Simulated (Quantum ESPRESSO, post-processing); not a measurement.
# 1T-CdBr2, 1 layer: vacuum convergence, part 2 of 2

Aim: how far one choice must go before the vacuum level and the energy of 1T-CdBr2, 1 layer stand still, and what it costs.

Quantum ESPRESSO 7.5; plane-wave DFT, PBE, SPMS norm-conserving pseudopotentials.

So far. Step 3 (Electrostatic potential): Inside the slab this potential holds the local part of the pseudopotentials, which can be repulsive at the nuclei; only its value in the vacuum has a meaning of its own. Step 5 (Electrostatic potential): Counted from each run's own zero (the valence top), the vacuum level differs from the first run's by -0 meV.

**6. SCF with pw.x: 14 Å of vacuum**

File c4.in:

```
&control
  prefix = 'c4'
  outdir = './out'
  pseudo_dir = './pseudo'
  calculation = 'scf'
  tprnfor = .true.
/
&system
  ibrav = 0
  nat = 3
  ntyp = 2
  ecutwfc = 60
  ecutrho = 240
  occupations = 'smearing'
  smearing = 'fd'
  degauss = 0.004
/
&electrons
  conv_thr = 1e-07
  mixing_beta = 0.4
  electron_maxstep = 120
  mixing_mode = 'local-TF'
/
ATOMIC_SPECIES
  Br  79.9040  35_Br_7_2.1_2.2_pbe_n_v1.0.upf
  Cd  112.4140  48_Cd_20_2.2_2.3_pbe_n_v1.0.upf
CELL_PARAMETERS angstrom
  4.07000000000000 0.00000000000000 0.00000000000000
  -2.03500000000000 3.52472339340267 0.00000000000000
  0.00000000000000 0.00000000000000 16.16897272151280
ATOMIC_POSITIONS crystal
  Br  0.666666666667 0.333333333333 0.432927936769
  Cd  0.000000000000 0.000000000000 0.500000000000
  Br  0.333333333333 0.666666666667 0.567072063231
K_POINTS automatic
  6 6 1 0 0 0
```

Started as:

```
OMP_NUM_THREADS=1 mpirun -n 4 pw.x -nk 2 -in c4.in > c4.out
```

Log:

```text
[banner, memory and clock lines left out]
Program PWSCF v.7.5 starts
[...]
Message from routine setup:
[...]
number of electrons       =        34.00
     number of Kohn-Sham states=           21
     kinetic-energy cutoff     =      60.0000  Ry
     charge density cutoff     =     240.0000  Ry
[...]
number of k points=     7  Fermi-Dirac smearing, width (Ry)=  0.0040
[...]
Dense  grid:    98173 G-vectors     FFT dimensions: (  40,  40, 160)
[...]
negative rho (up, down):  1.587E-05 0.000E+00
     Starting wfcs are   18 randomized atomic wfcs +    3 random wfcs
[...]
negative rho (up, down):  7.083E-06 0.000E+00
[...]
estimated scf accuracy    <       0.09438069 Ry
[...]
negative rho (up, down):  4.385E-04 0.000E+00
[...]
estimated scf accuracy    <       0.04865084 Ry
[...]
negative rho (up, down):  2.502E-03 0.000E+00
[...]
estimated scf accuracy    <       0.00186249 Ry
[...]
negative rho (up, down):  4.386E-03 0.000E+00
[...]
estimated scf accuracy    <       0.00050383 Ry
[...]
negative rho (up, down):  3.760E-03 0.000E+00
[...]
estimated scf accuracy    <       0.00009934 Ry
[...]
negative rho (up, down):  3.344E-03 0.000E+00
[...]
estimated scf accuracy    <       0.00005506 Ry
[...]
negative rho (up, down):  8.141E-04 0.000E+00
[...]
estimated scf accuracy    <       0.00001269 Ry
[...]
negative rho (up, down):  4.677E-04 0.000E+00
[...]
estimated scf accuracy    <       0.00000180 Ry
[...]
negative rho (up, down):  4.028E-06 0.000E+00
[...]
estimated scf accuracy    <       0.00000286 Ry
[...]
negative rho (up, down):  4.668E-06 0.000E+00
[...]
estimated scf accuracy    <       0.00000012 Ry
[...]
the Fermi energy is    -0.3980 ev
!    total energy              =    -398.26058126 Ry
     estimated scf accuracy    <          8.0E-09 Ry
     smearing contrib. (-TS)   =      -0.00000000 Ry
     internal energy E=F+TS    =    -398.26058126 Ry
[...]
one-electron contribution =   -1162.55157711 Ry
     hartree contribution      =     579.06913094 Ry
     xc contribution           =     -63.69739592 Ry
     ewald contribution        =     248.91926083 Ry
     convergence has been achieved in  11 iterations
[...]
Total force =     0.181262     Total SCF correction =     0.000045
[...]
```

It took 13 s on 4 MPI ranks of Arm Neoverse V2, shared host; peak memory 0.36 GiB.

This step gave:

- free energy: -5418.6113 eV
- Fermi energy: -0.398 eV
- valence top, on the run's zero: -2.474 eV
- conduction bottom, on the run's zero: 0.8435 eV

The program's own clock; routines nest. Time by routine:

| routine | wall time (s) | calls |
| --- | --- | --- |
| PWSCF | 12.04 | 1 |
| electrons | 11.47 | 1 |
| c_bands | 7.24 | 12 |
| cegterg | 6.73 | 48 |
| h_psi | 5.79 | 268 |
| fftw | 5.46 | 6348 |
| vloc_psi | 5.03 | 268 |
| mix_rho | 2.72 | 12 |
| ffts | 1.54 | 1242 |
| sum_band | 1.09 | 12 |
| init_run | 0.4 | 1 |
| calbec | 0.4 | 284 |
| v_of_rho | 0.39 | 12 |
| add_vuspsi | 0.37 | 268 |

**7. Potential by pp.x**

File c4.pot.in:

```
&inputpp
  prefix = 'c4'
  outdir = './out'
  filplot = 'c4.pot.dat'
  plot_num = 11
/
```

Started as:

```
OMP_NUM_THREADS=1 mpirun -n 4 pp.x -in c4.pot.in > c4.pot.out
```

Run time: 0.76 s. Hardware: 4 MPI ranks; peak memory 0.12 GiB; 2.7 s of CPU time.

Counted from each run's own zero (the valence top), the vacuum level differs from the first run's by +0 meV.

**8. Self-consistent run: 12 Å of vacuum**

c6.in is the input of step 6 with these lines changed:

```diff
@@ -1,3 +1,3 @@
 &control
-  prefix = 'c4'
+  prefix = 'c6'
   outdir = './out'
@@ -29,7 +29,7 @@
   -2.03500000000000 3.52472339340267 0.00000000000000
-  0.00000000000000 0.00000000000000 16.16897272151280
+  0.00000000000000 0.00000000000000 14.16897272151280
 ATOMIC_POSITIONS crystal
-  Br  0.666666666667 0.333333333333 0.432927936769
+  Br  0.666666666667 0.333333333333 0.423460480723
   Cd  0.000000000000 0.000000000000 0.500000000000
-  Br  0.333333333333 0.666666666667 0.567072063231
+  Br  0.333333333333 0.666666666667 0.576539519277
 K_POINTS automatic
```

Started as:

```
OMP_NUM_THREADS=1 mpirun -n 4 pw.x -nk 2 -in c6.in > c6.out
```

Log:

```text
[banner, memory and clock lines left out]
Program PWSCF v.7.5 starts
[...]
Message from routine setup:
[...]
number of electrons       =        34.00
     number of Kohn-Sham states=           21
     kinetic-energy cutoff     =      60.0000  Ry
     charge density cutoff     =     240.0000  Ry
[...]
number of k points=     7  Fermi-Dirac smearing, width (Ry)=  0.0040
[...]
Dense  grid:    85963 G-vectors     FFT dimensions: (  40,  40, 135)
[...]
negative rho (up, down):  9.418E-06 0.000E+00
     Starting wfcs are   18 randomized atomic wfcs +    3 random wfcs
[...]
negative rho (up, down):  4.667E-05 0.000E+00
[...]
estimated scf accuracy    <       0.09437501 Ry
[...]
negative rho (up, down):  7.746E-04 0.000E+00
[...]
estimated scf accuracy    <       0.05030167 Ry
[...]
negative rho (up, down):  2.394E-03 0.000E+00
[...]
estimated scf accuracy    <       0.00208059 Ry
[...]
negative rho (up, down):  4.035E-03 0.000E+00
[...]
estimated scf accuracy    <       0.00054703 Ry
[...]
negative rho (up, down):  3.540E-03 0.000E+00
[...]
estimated scf accuracy    <       0.00011065 Ry
[...]
negative rho (up, down):  2.795E-03 0.000E+00
[...]
estimated scf accuracy    <       0.00004171 Ry
[...]
negative rho (up, down):  3.536E-04 0.000E+00
[...]
estimated scf accuracy    <       0.00001030 Ry
[...]
negative rho (up, down):  1.561E-04 0.000E+00
[...]
estimated scf accuracy    <       0.00000085 Ry
[...]
estimated scf accuracy    <       0.00000147 Ry
[...]
the Fermi energy is     0.2080 ev
!    total energy              =    -398.26058531 Ry
     estimated scf accuracy    <       0.00000002 Ry
     smearing contrib. (-TS)   =      -0.00000000 Ry
     internal energy E=F+TS    =    -398.26058531 Ry
[...]
one-electron contribution =    -989.97339860 Ry
     hartree contribution      =     493.53519845 Ry
     xc contribution           =     -63.69750614 Ry
     ewald contribution        =     161.87512098 Ry
     convergence has been achieved in  10 iterations
[...]
Total force =     0.181252     Total SCF correction =     0.000061
[...]
```

It took 10 s on 4 MPI ranks; peak memory 0.34 GiB.

This step gave:

* Fermi energy: 0.208 eV
* valence top, on the run's zero: -1.870 eV
* conduction bottom, on the run's zero: 1.447 eV

The program's own clock; routines nest. Time by routine:

| routine | wall time (s) | calls |
| --- | --- | --- |
| PWSCF | 9.69 | 1 |
| electrons | 9.19 | 1 |
| c_bands | 5.82 | 11 |
| cegterg | 5.39 | 44 |
| h_psi | 4.63 | 248 |
| fftw | 4.37 | 5842 |
| vloc_psi | 4.02 | 248 |
| mix_rho | 2.16 | 11 |
| ffts | 1.24 | 1118 |
| sum_band | 0.86 | 11 |
| init_run | 0.35 | 1 |
| calbec | 0.33 | 264 |
| v_of_rho | 0.31 | 11 |
| add_vuspsi | 0.3 | 248 |

**9. Electrostatic potential**

File c6.pot.in:

```
&inputpp
  prefix = 'c6'
  outdir = './out'
  filplot = 'c6.pot.dat'
  plot_num = 11
/
```

Started as:

```
OMP_NUM_THREADS=1 mpirun -n 4 pp.x -in c6.pot.in > c6.pot.out
```

It took 0.74 s on 4 MPI ranks; peak memory 0.12 GiB.

Read from the output:

| Property | Result |
| --- | --- |
| potential in the middle of the vacuum, over the valence top | 6.754 eV |

Counted from each run's own zero (the valence top), the vacuum level differs from the first run's by +0 meV.

**10. Self-consistent run: 10 Å of vacuum**

c8.in is the input of step 8 with these lines changed:

```diff
@@ -1,3 +1,3 @@
 &control
-  prefix = 'c6'
+  prefix = 'c8'
   outdir = './out'
@@ -29,7 +29,7 @@
   -2.03500000000000 3.52472339340267 0.00000000000000
-  0.00000000000000 0.00000000000000 14.16897272151280
+  0.00000000000000 0.00000000000000 12.16897272151280
 ATOMIC_POSITIONS crystal
-  Br  0.666666666667 0.333333333333 0.423460480723
+  Br  0.666666666667 0.333333333333 0.410881026232
   Cd  0.000000000000 0.000000000000 0.500000000000
-  Br  0.333333333333 0.666666666667 0.576539519277
+  Br  0.333333333333 0.666666666667 0.589118973768
 K_POINTS automatic
```

Started as:

```
OMP_NUM_THREADS=1 mpirun -n 4 pw.x -nk 2 -in c8.in > c8.out
```

Log:

```text
[banner, memory and clock lines left out]
Program PWSCF v.7.5 starts
[...]
Message from routine setup:
[...]
number of electrons       =        34.00
     number of Kohn-Sham states=           21
     kinetic-energy cutoff     =      60.0000  Ry
     charge density cutoff     =     240.0000  Ry
[...]
number of k points=     7  Fermi-Dirac smearing, width (Ry)=  0.0040
[...]
Dense  grid:    73907 G-vectors     FFT dimensions: (  40,  40, 120)
[...]
negative rho (up, down):  1.826E-06 0.000E+00
     Starting wfcs are   18 randomized atomic wfcs +    3 random wfcs
[...]
negative rho (up, down):  7.202E-05 0.000E+00
[...]
estimated scf accuracy    <       0.09441252 Ry
[...]
negative rho (up, down):  1.320E-03 0.000E+00
[...]
estimated scf accuracy    <       0.05117304 Ry
[...]
negative rho (up, down):  2.684E-03 0.000E+00
[...]
estimated scf accuracy    <       0.00220116 Ry
[...]
negative rho (up, down):  3.816E-03 0.000E+00
[...]
estimated scf accuracy    <       0.00057188 Ry
[...]
negative rho (up, down):  2.765E-03 0.000E+00
[...]
estimated scf accuracy    <       0.00011458 Ry
[...]
negative rho (up, down):  1.661E-03 0.000E+00
[...]
estimated scf accuracy    <       0.00003683 Ry
[...]
negative rho (up, down):  7.804E-05 0.000E+00
[...]
estimated scf accuracy    <       0.00000650 Ry
[...]
negative rho (up, down):  2.072E-05 0.000E+00
[...]
estimated scf accuracy    <       0.00000037 Ry
[...]
estimated scf accuracy    <       0.00000032 Ry
[...]
the Fermi energy is     1.0086 ev
!    total energy              =    -398.26057941 Ry
     estimated scf accuracy    <       0.00000002 Ry
     smearing contrib. (-TS)   =      -0.00000000 Ry
     internal energy E=F+TS    =    -398.26057941 Ry
[...]
one-electron contribution =    -819.38082112 Ry
     hartree contribution      =     409.24215383 Ry
     xc contribution           =     -63.69755907 Ry
     ewald contribution        =      75.57564695 Ry
     convergence has been achieved in  10 iterations
[...]
Total force =     0.181257     Total SCF correction =     0.000006
[...]
```

The job ended after 8.7 s (4 MPI ranks; peak memory 0.33 GiB; 34 s of CPU time).

Numbers from this step:

```
free energy                          : -5418.6112 eV
Fermi energy                         : 1.009 eV
valence top, on the run's zero       : -1.067 eV
conduction bottom, on the run's zero : 2.247 eV
gap by band count                    : 3.314 eV
```

The program's own clock; routines nest. Time by routine:

| routine | wall time (s) | calls |
| --- | --- | --- |
| PWSCF | 8.16 | 1 |
| electrons | 7.7 | 1 |
| c_bands | 4.82 | 11 |
| cegterg | 4.46 | 44 |
| h_psi | 3.86 | 214 |
| fftw | 3.66 | 5704 |
| vloc_psi | 3.35 | 214 |
| mix_rho | 1.83 | 11 |
| ffts | 1.01 | 1118 |
| sum_band | 0.74 | 11 |
| init_run | 0.32 | 1 |
| v_of_rho | 0.28 | 11 |
| calbec | 0.27 | 230 |
| add_vuspsi | 0.25 | 214 |

**11. Electrostatic potential**

File c8.pot.in:

```
&inputpp
  prefix = 'c8'
  outdir = './out'
  filplot = 'c8.pot.dat'
  plot_num = 11
/
```

Started as:

```
OMP_NUM_THREADS=1 mpirun -n 4 pp.x -in c8.pot.in > c8.pot.out
```

Elapsed: 0.73 s, on 4 MPI ranks; peak memory 0.12 GiB; 2.6 s of CPU time.

Read from the output:

```
potential in the middle of the vacuum, over the valence top : 6.753 eV
```

Counted from each run's own zero (the valence top), the vacuum level differs from the first run's by -0 meV.

**12. SCF with pw.x: 8 Å of vacuum**

c10.in is the input of step 10 with these lines changed:

```diff
@@ -1,3 +1,3 @@
 &control
-  prefix = 'c8'
+  prefix = 'c10'
   outdir = './out'
@@ -29,7 +29,7 @@
   -2.03500000000000 3.52472339340267 0.00000000000000
-  0.00000000000000 0.00000000000000 12.16897272151280
+  0.00000000000000 0.00000000000000 10.16897272151280
 ATOMIC_POSITIONS crystal
-  Br  0.666666666667 0.333333333333 0.410881026232
+  Br  0.666666666667 0.333333333333 0.393353400539
   Cd  0.000000000000 0.000000000000 0.500000000000
-  Br  0.333333333333 0.666666666667 0.589118973768
+  Br  0.333333333333 0.666666666667 0.606646599461
 K_POINTS automatic
```

Started as:

```
OMP_NUM_THREADS=1 mpirun -n 4 pw.x -nk 2 -in c10.in > c10.out
```

Log:

```text
[banner, memory and clock lines left out]
Program PWSCF v.7.5 starts
[...]
Message from routine setup:
[...]
number of electrons       =        34.00
     number of Kohn-Sham states=           21
     kinetic-energy cutoff     =      60.0000  Ry
     charge density cutoff     =     240.0000  Ry
[...]
number of k points=     7  Fermi-Dirac smearing, width (Ry)=  0.0040
[...]
Dense  grid:    61589 G-vectors     FFT dimensions: (  40,  40,  96)
[...]
Starting wfcs are   18 randomized atomic wfcs +    3 random wfcs
[...]
estimated scf accuracy    <       0.09436936 Ry
[...]
negative rho (up, down):  6.695E-05 0.000E+00
[...]
estimated scf accuracy    <       0.05172893 Ry
[...]
negative rho (up, down):  9.630E-04 0.000E+00
[...]
estimated scf accuracy    <       0.00222224 Ry
[...]
negative rho (up, down):  1.617E-03 0.000E+00
[...]
estimated scf accuracy    <       0.00053830 Ry
[...]
negative rho (up, down):  6.896E-04 0.000E+00
[...]
estimated scf accuracy    <       0.00009300 Ry
[...]
negative rho (up, down):  2.062E-04 0.000E+00
[...]
estimated scf accuracy    <       0.00002235 Ry
[...]
estimated scf accuracy    <       0.00000270 Ry
[...]
estimated scf accuracy    <       0.00000024 Ry
[...]
the Fermi energy is     2.1023 ev
!    total energy              =    -398.26056528 Ry
     estimated scf accuracy    <       0.00000009 Ry
     smearing contrib. (-TS)   =      -0.00000000 Ry
     internal energy E=F+TS    =    -398.26056528 Ry
[...]
one-electron contribution =    -651.94643594 Ry
     hartree contribution      =     326.92311962 Ry
     xc contribution           =     -63.69743164 Ry
     ewald contribution        =      -9.53981733 Ry
     convergence has been achieved in   9 iterations
[...]
Total force =     0.181239     Total SCF correction =     0.000030
[...]
```

Run time: 6.2 s. Hardware: 4 MPI ranks; peak memory 0.29 GiB.

Numbers from this step:

* free energy: -5418.6110 eV
* Fermi energy: 2.102 eV
* valence top, on the run's zero: 0.05247 eV
* conduction bottom, on the run's zero: 3.351 eV
* gap by band count: 3.298 eV

The program's own clock; routines nest. Time by routine:

| routine | wall time (s) | calls |
| --- | --- | --- |
| PWSCF | 5.67 | 1 |
| electrons | 5.27 | 1 |
| c_bands | 3.39 | 10 |
| cegterg | 3.14 | 40 |
| h_psi | 2.72 | 162 |
| fftw | 2.59 | 5062 |
| vloc_psi | 2.36 | 162 |
| mix_rho | 1.13 | 10 |
| ffts | 0.61 | 864 |
| sum_band | 0.54 | 10 |
| init_run | 0.27 | 1 |
| v_of_rho | 0.21 | 10 |
| calbec | 0.2 | 178 |
| h_psi:calbec | 0.18 | 162 |

**13. Potential by pp.x**

File c10.pot.in:

```
&inputpp
  prefix = 'c10'
  outdir = './out'
  filplot = 'c10.pot.dat'
  plot_num = 11
/
```

Started as:

```
OMP_NUM_THREADS=1 mpirun -n 4 pp.x -in c10.pot.in > c10.pot.out
```

Elapsed: 0.71 s, on 4 MPI ranks; peak memory 0.12 GiB.

Read from the output:

- potential in the middle of the vacuum, over the valence top: 6.751 eV

Counted from each run's own zero (the valence top), the vacuum level differs from the first run's by -2 meV.

**14. The series side by side**

All levels:

| level | vacuum level over the valence top (eV) | its change from the first (meV) | energy from the first (meV an atom) | SCF iterations | wall time (s) | peak memory (GiB) | CPU time (s) |
| --- | --- | --- | --- | --- | --- | --- | --- |
| 24 Å of vacuum | 6.753 | 0 | 0 | 12 | 21.94 | 0.51 | 87.36 |
| 18 Å of vacuum | 6.753 | -0.09525 | 0.04082 | 12 | 16.57 | 0.43 | 65.92 |
| 14 Å of vacuum | 6.753 | 0.02793 | 0.02717 | 11 | 12.58 | 0.36 | 49.99 |
| 12 Å of vacuum | 6.754 | 0.2613 | 0.008798 | 10 | 10.25 | 0.34 | 40.63 |
| 10 Å of vacuum | 6.753 | -0.02569 | 0.03556 | 10 | 8.71 | 0.33 | 34.49 |
| 8 Å of vacuum | 6.751 | -2.009 | 0.09964 | 9 | 6.22 | 0.29 | 24.52 |

**15. Results**

| Quantity | Value |
| --- | --- |
| vacuum level over the valence top, 24 Å of vacuum | 6.753 eV |
| cheapest step of the main series that, with all steps before it, keeps the vacuum level within 20 meV of the first | 8 Å of vacuum: -2 meV, 25 s of CPU time against 87 s |
| setting with the largest shift of the level | 8 Å of vacuum: -2 meV |

What this shows: The cheapest step of the main series that, with all steps before it, keeps the vacuum level within 20 meV of the first is 8 Å of vacuum: -2 meV, 25 s of CPU time against 87 s. Over the series the energy moves by up to 0.0996 meV an atom and the vacuum level by up to 2 meV. The level is read in the middle of the vacuum, where a short gap still holds the tails of both faces. The times come from a shared host and are rough. Peak memory is sampled during the run and can miss the peak. The geometry is as built, not relaxed.

[Logs are printed without paths, hosts, clocks, repeated set-up lines and the standing remarks that a program may print on its own settings, such as how far it seeks lower states.]

[Hosts, paths, dates, database ids (printed as entryN), source tags and the programs' standing remarks are cut or masked in the printed files.]

[Maps of the electrostatic potential energy from the unnamed code leave out the sawtooth potential of an applied field or a dipole correction, so their vacuum need not be flat; planar profiles and work functions include it.]
